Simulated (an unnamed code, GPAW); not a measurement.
# Cutoff, mesh and smearing for a 2-layer slab of Ca(100)

Wanted: a convergence study on the slab a 2-layer slab of Ca(100).

Program: GPAW 26.7.0 and the unnamed code. Level of theory: unnamed-code plane waves; slab in vacuum with a dipole correction, relaxation, in the first sound run; inputs show where later runs differ. Results are calculated unless marked as measured.

Report form: the programs' logs are mostly left out.

**1. Starting point**

The cell holds 2 atoms: 2 Ca. Cell: a = 3.946 Å, b = 3.946 Å, c = 16.790 Å, α = 90.0°, β = 90.0°, γ = 90.0°. Vacuum lies along c.

As a file:

```cif
data_structure
_symmetry_space_group_name_H-M 'P 1'
_symmetry_Int_Tables_number 1
_cell_length_a 3.9457
_cell_length_b 3.9457
_cell_length_c 16.7900
_cell_angle_alpha 90.000
_cell_angle_beta 90.000
_cell_angle_gamma 90.000
_cell_volume 261.39
loop_
_atom_site_label
_atom_site_type_symbol
_atom_site_fract_x
_atom_site_fract_y
_atom_site_fract_z
_atom_site_occupancy
Ca1 Ca 0.50000 0.50000 0.41691 1
Ca2 Ca 0.00000 0.00000 0.58309 1
```

**2. Relaxation**

The atoms are relaxed first, since the surface dipole, and with it the work function, follows the positions of the outer layers. The lowest 1 atoms are held at bulk positions and keep their forces.

input.yaml

```yaml
crystal:
  lattice:
    - [3.945655839, 0.0, 0.0]
    - [0.0, 3.945655839, 0.0]
    - [0.0, 0.0, 16.79]
  atoms:
    - { symbol: Ca, position: [0.5, 0.5, 0.4169148303] }
    - { symbol: Ca, position: [0.0, 0.0, 0.5830851697] }
kpoints:
  mp_grid: { grid: [8, 8, 1] }
hamiltonian:
  xc: pbe
scf:
  occupations: { method: fermi_dirac, width: 0.1 }
efield:
  axis: 3
  dipole_correction: true
  ramp_width: 0.05
relax:
  f_tol: 0.02
  max_steps: 60
  constraints: [{ sites: [0] }]
output:
  write_potential: true
  write_density: true
  volumetric_format: npy
```

The run is started by

```console
$ dft run input.yaml --threads 4 --pin off --max-ram 8192MiB --backend cpu --events-out ev --progress --plain --runs-dir out
```

Elapsed: 3 s, on 4 threads of AMD EPYC 9R14 (Zen 4), shared host; peak memory 0.51 GiB; 11 s of CPU time.

The steps of the relaxation:

| step | energy less that of the first step (eV) | largest force component (eV/Å) |
| --- | --- | --- |
| 1 | 0.0000 | 0.2274 |
| 2 | -0.0184 | 0.1151 |
| 3 | -0.0236 | 0.0226 |
| 4 | -0.0238 | 0.0011 |

The run keeps the 8 symmetry operations that it works with, so distortions that break them were not tested.

The atoms that moved most (Å):

```csv
atom,dx,dy,dz,length
Ca2,0.000,0.000,-0.197,0.197
```

Final coordinates:

```cif
data_structure
_symmetry_space_group_name_H-M 'P 1'
_symmetry_Int_Tables_number 1
_cell_length_a 3.9457
_cell_length_b 3.9457
_cell_length_c 16.7900
_cell_angle_alpha 90.000
_cell_angle_beta 90.000
_cell_angle_gamma 90.000
_cell_volume 261.39
loop_
_atom_site_label
_atom_site_type_symbol
_atom_site_fract_x
_atom_site_fract_y
_atom_site_fract_z
_atom_site_occupancy
Ca1 Ca 0.50000 0.50000 0.41691 1
Ca2 Ca 0.00000 0.00000 0.57133 1
```

Numbers from this step:

```yaml
free_energy: -3632.8865 eV
smearing_term_ts: 0.08625 eV
symmetry_operations: 8
upper_work_function: 2.698 eV
lower_work_function: 2.697 eV
dipole_along_the_normal: -9.15e-5 e·Å
dipole_field: -6.34e-5 V/Å
vacuum_level_above: 2.624 eV
vacuum_level_below: 2.623 eV
```

Table of electrostatic potential energy of an electron (with the applied field's), less the Fermi level, planar mean by z:

```csv
z (Å),"electrostatic potential energy of an electron (with the applied field's), less the Fermi level, planar mean (eV)"
0.0,2.70
0.5,2.70
1.0,2.70
1.5,2.70
2.0,2.70
2.5,2.69
3.0,2.69
3.5,2.66
4.0,2.61
4.5,2.47
5.0,2.12
5.5,1.34
6.0,-0.350
6.5,-4.57
7.0,-7.77
7.5,-4.30
8.0,-0.239
8.5,0.0523
9.0,-3.31
9.5,-7.59
10.0,-5.50
10.5,-0.878
11.0,1.12
11.5,2.02
12.0,2.43
12.5,2.59
13.0,2.66
13.5,2.68
14.0,2.69
14.5,2.70
15.0,2.70
15.5,2.70
16.0,2.70
16.5,2.70
```

Table of valence density, planar mean by z:

z (Å), valence density, planar mean (e/Å³) and a bar:
```
        2      0.000 
        3      0.000 
        4      0.002 
        5      0.009 #
        6      0.051 ###
        7      0.552 ##############################
        8      0.079 ####
        9      0.222 ############
       10      0.351 ###################
       11      0.022 #
       12      0.005 
       13      0.001 
       14      0.000 
       15      0.000
```

The relaxation lowered the energy of the cell by 0.0238 eV.

**3. The slab's potential**

The work function is the vacuum plateau of the electrostatic potential less the Fermi level; a dipole layer lets the two faces have plateaus of their own.

This step: GPAW, PAW setups; slab in vacuum (GPAW 26.7.0).

run.py

```python
import json
import numpy as np
from ase import Atoms
from gpaw import GPAW, PW

slab = Atoms(
    ['Ca', 'Ca'],
    positions=[
        [1.97283, 1.97283, 7.00000],
        [0.00000, 0.00000, 9.59260]],
    cell=[[3.94566, 0.0, 0.0], [0.0, 3.94566, 0.0], [0.0, 0.0, 16.79]],
    pbc=[True, True, False])

slab.calc = GPAW(mode=PW(400), xc='PBE', kpts={'size': (8, 8, 1), 'gamma': True},
                 occupations={'name': 'fermi-dirac', 'width': 0.1}, nbands='140%',
                 convergence={'density': 1e-05}, maxiter=200,
                 poissonsolver={'dipolelayer': 'xy'},
                 symmetry={'tolerance': 1e-3}, txt='slab.txt')
result = {}
energy = slab.get_potential_energy()
fermi = slab.calc.get_fermi_level()
v = slab.calc.get_electrostatic_potential().mean((0, 1)) - fermi
n = slab.calc.get_pseudo_density().mean((0, 1))
L = slab.cell[2, 2]
z = np.arange(len(v)) * L / len(v)
low, high = slab.positions[:, 2].min(), slab.positions[:, 2].max()
below, above = np.interp([low - 4.8, high + 4.8], z, v)
slopes = [np.interp(x, z, np.gradient(v, z)) for x in (low - 4.8, high + 4.8)]
eps = np.array([[slab.calc.get_eigenvalues(k, s) for k in range(len(slab.calc.get_ibz_k_points()))]
                for s in range(slab.calc.get_number_of_spins())]) - fermi
top, bottom = eps[eps < 0].max(), eps[eps > 0].min()
dipole = slab.get_dipole_moment()[2]
print(f'energy {energy:.4f} eV, Fermi level {fermi:.4f} eV, dipole {dipole:.5f} e A')
print(f'potential 4.8 A off the faces, from the Fermi level: lower {below:.4f} eV, upper {above:.4f} eV')
print(f'slope of the potential there: lower {slopes[0]:.5f}, upper {slopes[1]:.5f} eV/A')
print(f'nearest levels on the mesh: {top:.4f} and {bottom:.4f} eV')
print('magnetic moment', round(slab.get_magnetic_moment(), 3))
result.update(energy=energy, fermi=fermi, dipole=dipole, below=below, above=above, slopes=slopes, edges=[top, bottom],
              z=z.tolist(), v=v.tolist(), n=n.tolist(), positions=slab.positions.tolist(),
              forces=slab.get_forces(apply_constraint=False).tolist(), moments=slab.get_magnetic_moments().tolist())
json.dump(result, open('result.json', 'w'))
```

The run is started by

```console
$ OMP_NUM_THREADS=1 OPENBLAS_NUM_THREADS=1 python run.py
```

This step gave:

```
dipole along the normal                    : 3.66e-5 e·Å
levels nearest the Fermi level on the mesh : -0.02950, 0.04433 eV from the Fermi level
upper work function                        : 2.700 eV
lower work function                        : 2.700 eV
```

Electrostatic potential energy of an electron (without an applied field's), less the Fermi level, planar mean against z:

| z (Å) | electrostatic potential energy of an electron (without an applied field's), less the Fermi level, planar mean (eV) |
| --- | --- |
| 0 | 2.70 |
| 1 | 2.70 |
| 2 | 2.70 |
| 3 | 2.69 |
| 4 | 2.61 |
| 5 | 2.13 |
| 6 | -0.341 |
| 7 | -9.75 |
| 8 | -0.228 |
| 9 | -3.19 |
| 10 | -5.87 |
| 11 | 1.13 |
| 12 | 2.43 |
| 13 | 2.66 |
| 14 | 2.70 |
| 15 | 2.70 |
| 16 | 2.70 |

The pseudo valence density, planar mean by z:

| z (Å) | pseudo valence density, planar mean (e/Å³) |
| --- | --- |
| 2 | 3.8e-5 |
| 3 | 2.8e-4 |
| 4 | 0.00178 |
| 5 | 0.00935 |
| 6 | 0.0535 |
| 7 | 0.588 |
| 8 | 0.0792 |
| 9 | 0.203 |
| 10 | 0.329 |
| 11 | 0.0218 |
| 12 | 0.00499 |
| 13 | 8.4e-4 |
| 14 | 1.2e-4 |
| 15 | 1.6e-5 |

The potential is flat to 0.005 eV/Å where it is read, so the vacuum is wide enough. The geometry is the other program's minimum; here the largest force on a free atom is 0.0070 eV/Å.

**4. Cutoff 200**

The cutoff limits how sharply the smooth valence waves can vary, which tells mostly near the atoms.

run.py: that of step 3 with these lines changed.

```diff
@@ -13,3 +13,3 @@
 
-slab.calc = GPAW(mode=PW(400), xc='PBE', kpts={'size': (8, 8, 1), 'gamma': True},
+slab.calc = GPAW(mode=PW(200), xc='PBE', kpts={'size': (8, 8, 1), 'gamma': True},
                  occupations={'name': 'fermi-dirac', 'width': 0.1}, nbands='140%',
```

The run finished. A setting was moved off its sound value on purpose, so it serves as a test and not as the result.

The fault put into the input: a cutoff under that of the base run: the energy of the cell lies 1.2 eV from the base value (ecut = 200).

Side by side:

| quantity | this run | sound run | difference |
| --- | --- | --- | --- |
| upper work function (eV) | 2.7160 | 2.6998 | 0.0162 |
| lower work function (eV) | 2.7156 | 2.6995 | 0.0160 |

**5. Cutoff 300**

run.py: that of step 4 with these lines changed.

```diff
@@ -13,3 +13,3 @@
 
-slab.calc = GPAW(mode=PW(200), xc='PBE', kpts={'size': (8, 8, 1), 'gamma': True},
+slab.calc = GPAW(mode=PW(300), xc='PBE', kpts={'size': (8, 8, 1), 'gamma': True},
                  occupations={'name': 'fermi-dirac', 'width': 0.1}, nbands='140%',
```

The run finished. A setting was moved off its sound value on purpose, so it serves as a test and not as the result.

The fault put into the input: a cutoff under that of the base run: the energy of the cell lies 0.36 eV from the base value (ecut = 300).

Side by side:

| quantity | this run | sound run | difference |
| --- | --- | --- | --- |
| upper work function (eV) | 2.7013 | 2.6998 | 0.00149 |
| lower work function (eV) | 2.7006 | 2.6995 | 0.00105 |

**6. Cutoff 700: ecut = 700**

run.py: that of step 5 with these lines changed.

```diff
@@ -13,3 +13,3 @@
 
-slab.calc = GPAW(mode=PW(300), xc='PBE', kpts={'size': (8, 8, 1), 'gamma': True},
+slab.calc = GPAW(mode=PW(700), xc='PBE', kpts={'size': (8, 8, 1), 'gamma': True},
                  occupations={'name': 'fermi-dirac', 'width': 0.1}, nbands='140%',
```

This step gave:

```yaml
dipole_along_the_normal: -9.74e-7 e·Å
levels_nearest_the_fermi_level_on_the_mesh: -0.02966, 0.04432 eV from the Fermi level
```

Table of electrostatic potential energy of an electron (without an applied field's), less the Fermi level, planar mean by z:

```csv
z (Å),"electrostatic potential energy of an electron (without an applied field's), less the Fermi level, planar mean (eV)"
0.0,2.70
0.5,2.70
1.0,2.70
1.5,2.70
2.0,2.70
2.5,2.70
3.0,2.69
3.5,2.67
4.0,2.61
4.5,2.47
5.0,2.13
5.5,1.35
6.0,-0.335
6.5,-4.60
7.0,-9.78
7.5,-4.33
8.0,-0.218
8.5,0.0595
9.0,-3.18
9.5,-9.49
10.0,-5.86
10.5,-0.841
11.0,1.13
11.5,2.03
12.0,2.43
12.5,2.60
13.0,2.66
13.5,2.69
14.0,2.70
14.5,2.70
15.0,2.70
15.5,2.70
16.0,2.70
16.5,2.70
```

Table of pseudo valence density, planar mean by z:

z (Å), pseudo valence density, planar mean (e/Å³) and a bar:
```
        2      0.000 
        3      0.000 
        4      0.002 
        5      0.009 
        6      0.052 ###
        7      0.603 ##############################
        8      0.078 ####
        9      0.204 ##########
       10      0.328 ################
       11      0.022 #
       12      0.005 
       13      0.001 
       14      0.000 
       15      0.000
```

The upper face's work function is 2.700 eV, against 2.700 eV in the first plane-wave PBE run at this geometry.

**7. K mesh 3×3**

The mesh in the plane samples the bands: a metal's Fermi level needs it dense, and band edges must lie on it.

run.py: that of step 6 with these lines changed.

```diff
@@ -13,3 +13,3 @@
 
-slab.calc = GPAW(mode=PW(700), xc='PBE', kpts={'size': (8, 8, 1), 'gamma': True},
+slab.calc = GPAW(mode=PW(400), xc='PBE', kpts={'size': (3, 3, 1), 'gamma': True},
                  occupations={'name': 'fermi-dirac', 'width': 0.1}, nbands='140%',
```

The run finished with changed settings (kpts = [3, 3]); it serves as a test.

Side by side:

```csv
quantity,this run,sound run,difference
upper work function (eV),2.6763,2.6998,-0.0235
lower work function (eV),2.6759,2.6995,-0.0236
```

**8. K mesh 5×5**

run.py: that of step 7 with these lines changed.

```diff
@@ -13,3 +13,3 @@
 
-slab.calc = GPAW(mode=PW(400), xc='PBE', kpts={'size': (3, 3, 1), 'gamma': True},
+slab.calc = GPAW(mode=PW(400), xc='PBE', kpts={'size': (5, 5, 1), 'gamma': True},
                  occupations={'name': 'fermi-dirac', 'width': 0.1}, nbands='140%',
```

The run finished with changed settings (kpts = [5, 5]); it serves as a test.

Side by side:

| quantity | this run | sound run | difference |
| --- | --- | --- | --- |
| upper work function (eV) | 2.7106 | 2.6998 | 0.0108 |
| lower work function (eV) | 2.7104 | 2.6995 | 0.0108 |

**9. K mesh 12×12: kpts = [12, 12]**

run.py: that of step 8 with these lines changed.

```diff
@@ -13,3 +13,3 @@
 
-slab.calc = GPAW(mode=PW(400), xc='PBE', kpts={'size': (5, 5, 1), 'gamma': True},
+slab.calc = GPAW(mode=PW(400), xc='PBE', kpts={'size': (12, 12, 1), 'gamma': True},
                  occupations={'name': 'fermi-dirac', 'width': 0.1}, nbands='140%',
```

Numbers from this step:

```yaml
dipole_along_the_normal: 2.94e-5 e·Å
levels_nearest_the_fermi_level_on_the_mesh: -0.002665, 0.01410 eV from the Fermi level
upper_work_function: 2.698 eV
lower_work_function: 2.698 eV
```

The electrostatic potential energy of an electron (without an applied field's), less the Fermi level, planar mean by z:

```
z (Å)  electrostatic potential energy of an electron (without an applied field's), less the Fermi level, planar mean (eV)
  0.0                                                                                                                2.70
  0.5                                                                                                                2.70
  1.0                                                                                                                2.70
  1.5                                                                                                                2.70
  2.0                                                                                                                2.70
  2.5                                                                                                                2.70
  3.0                                                                                                                2.69
  3.5                                                                                                                2.67
  4.0                                                                                                                2.61
  4.5                                                                                                                2.47
  5.0                                                                                                                2.13
  5.5                                                                                                                1.35
  6.0                                                                                                              -0.343
  6.5                                                                                                               -4.60
  7.0                                                                                                               -9.76
  7.5                                                                                                               -4.35
  8.0                                                                                                              -0.230
  8.5                                                                                                              0.0677
  9.0                                                                                                               -3.19
  9.5                                                                                                               -9.44
 10.0                                                                                                               -5.87
 10.5                                                                                                              -0.839
 11.0                                                                                                                1.12
 11.5                                                                                                                2.02
 12.0                                                                                                                2.43
 12.5                                                                                                                2.59
 13.0                                                                                                                2.66
 13.5                                                                                                                2.69
 14.0                                                                                                                2.70
 14.5                                                                                                                2.70
 15.0                                                                                                                2.70
 15.5                                                                                                                2.70
 16.0                                                                                                                2.70
 16.5                                                                                                                2.70
```

The upper face's work function is 2.698 eV, against 2.700 eV in the first plane-wave PBE run at this geometry.

**10. Scheme Methfessel-Paxton of order 0 (Gaussian), smearing 0.1**

Smearing changes the occupations near the Fermi level, and with them the level itself. Smearing helps the SCF of a metal converge, but it blurs occupations at band edges near the Fermi level.

run.py: that of step 9 with these lines changed.

```diff
@@ -13,4 +13,4 @@
 
-slab.calc = GPAW(mode=PW(400), xc='PBE', kpts={'size': (12, 12, 1), 'gamma': True},
-                 occupations={'name': 'fermi-dirac', 'width': 0.1}, nbands='140%',
+slab.calc = GPAW(mode=PW(400), xc='PBE', kpts={'size': (8, 8, 1), 'gamma': True},
+                 occupations={'name': 'methfessel-paxton', 'width': 0.1}, nbands='140%',
                  convergence={'density': 1e-05}, maxiter=200,
```

Numbers from this step:

```yaml
dipole_along_the_normal: 4.05e-5 e·Å
levels_nearest_the_fermi_level_on_the_mesh: -0.03917, 0.03228 eV from the Fermi level
upper_work_function: 2.670 eV
lower_work_function: 2.670 eV
```

[end of part 1 of 2]

[Logs are printed without paths, hosts, clocks, repeated set-up lines and the standing remarks that a program may print on its own settings, such as how far it seeks lower states.]

[Hosts, paths, dates, database ids (printed as entryN), source tags and the programs' standing remarks are cut or masked in the printed files.]
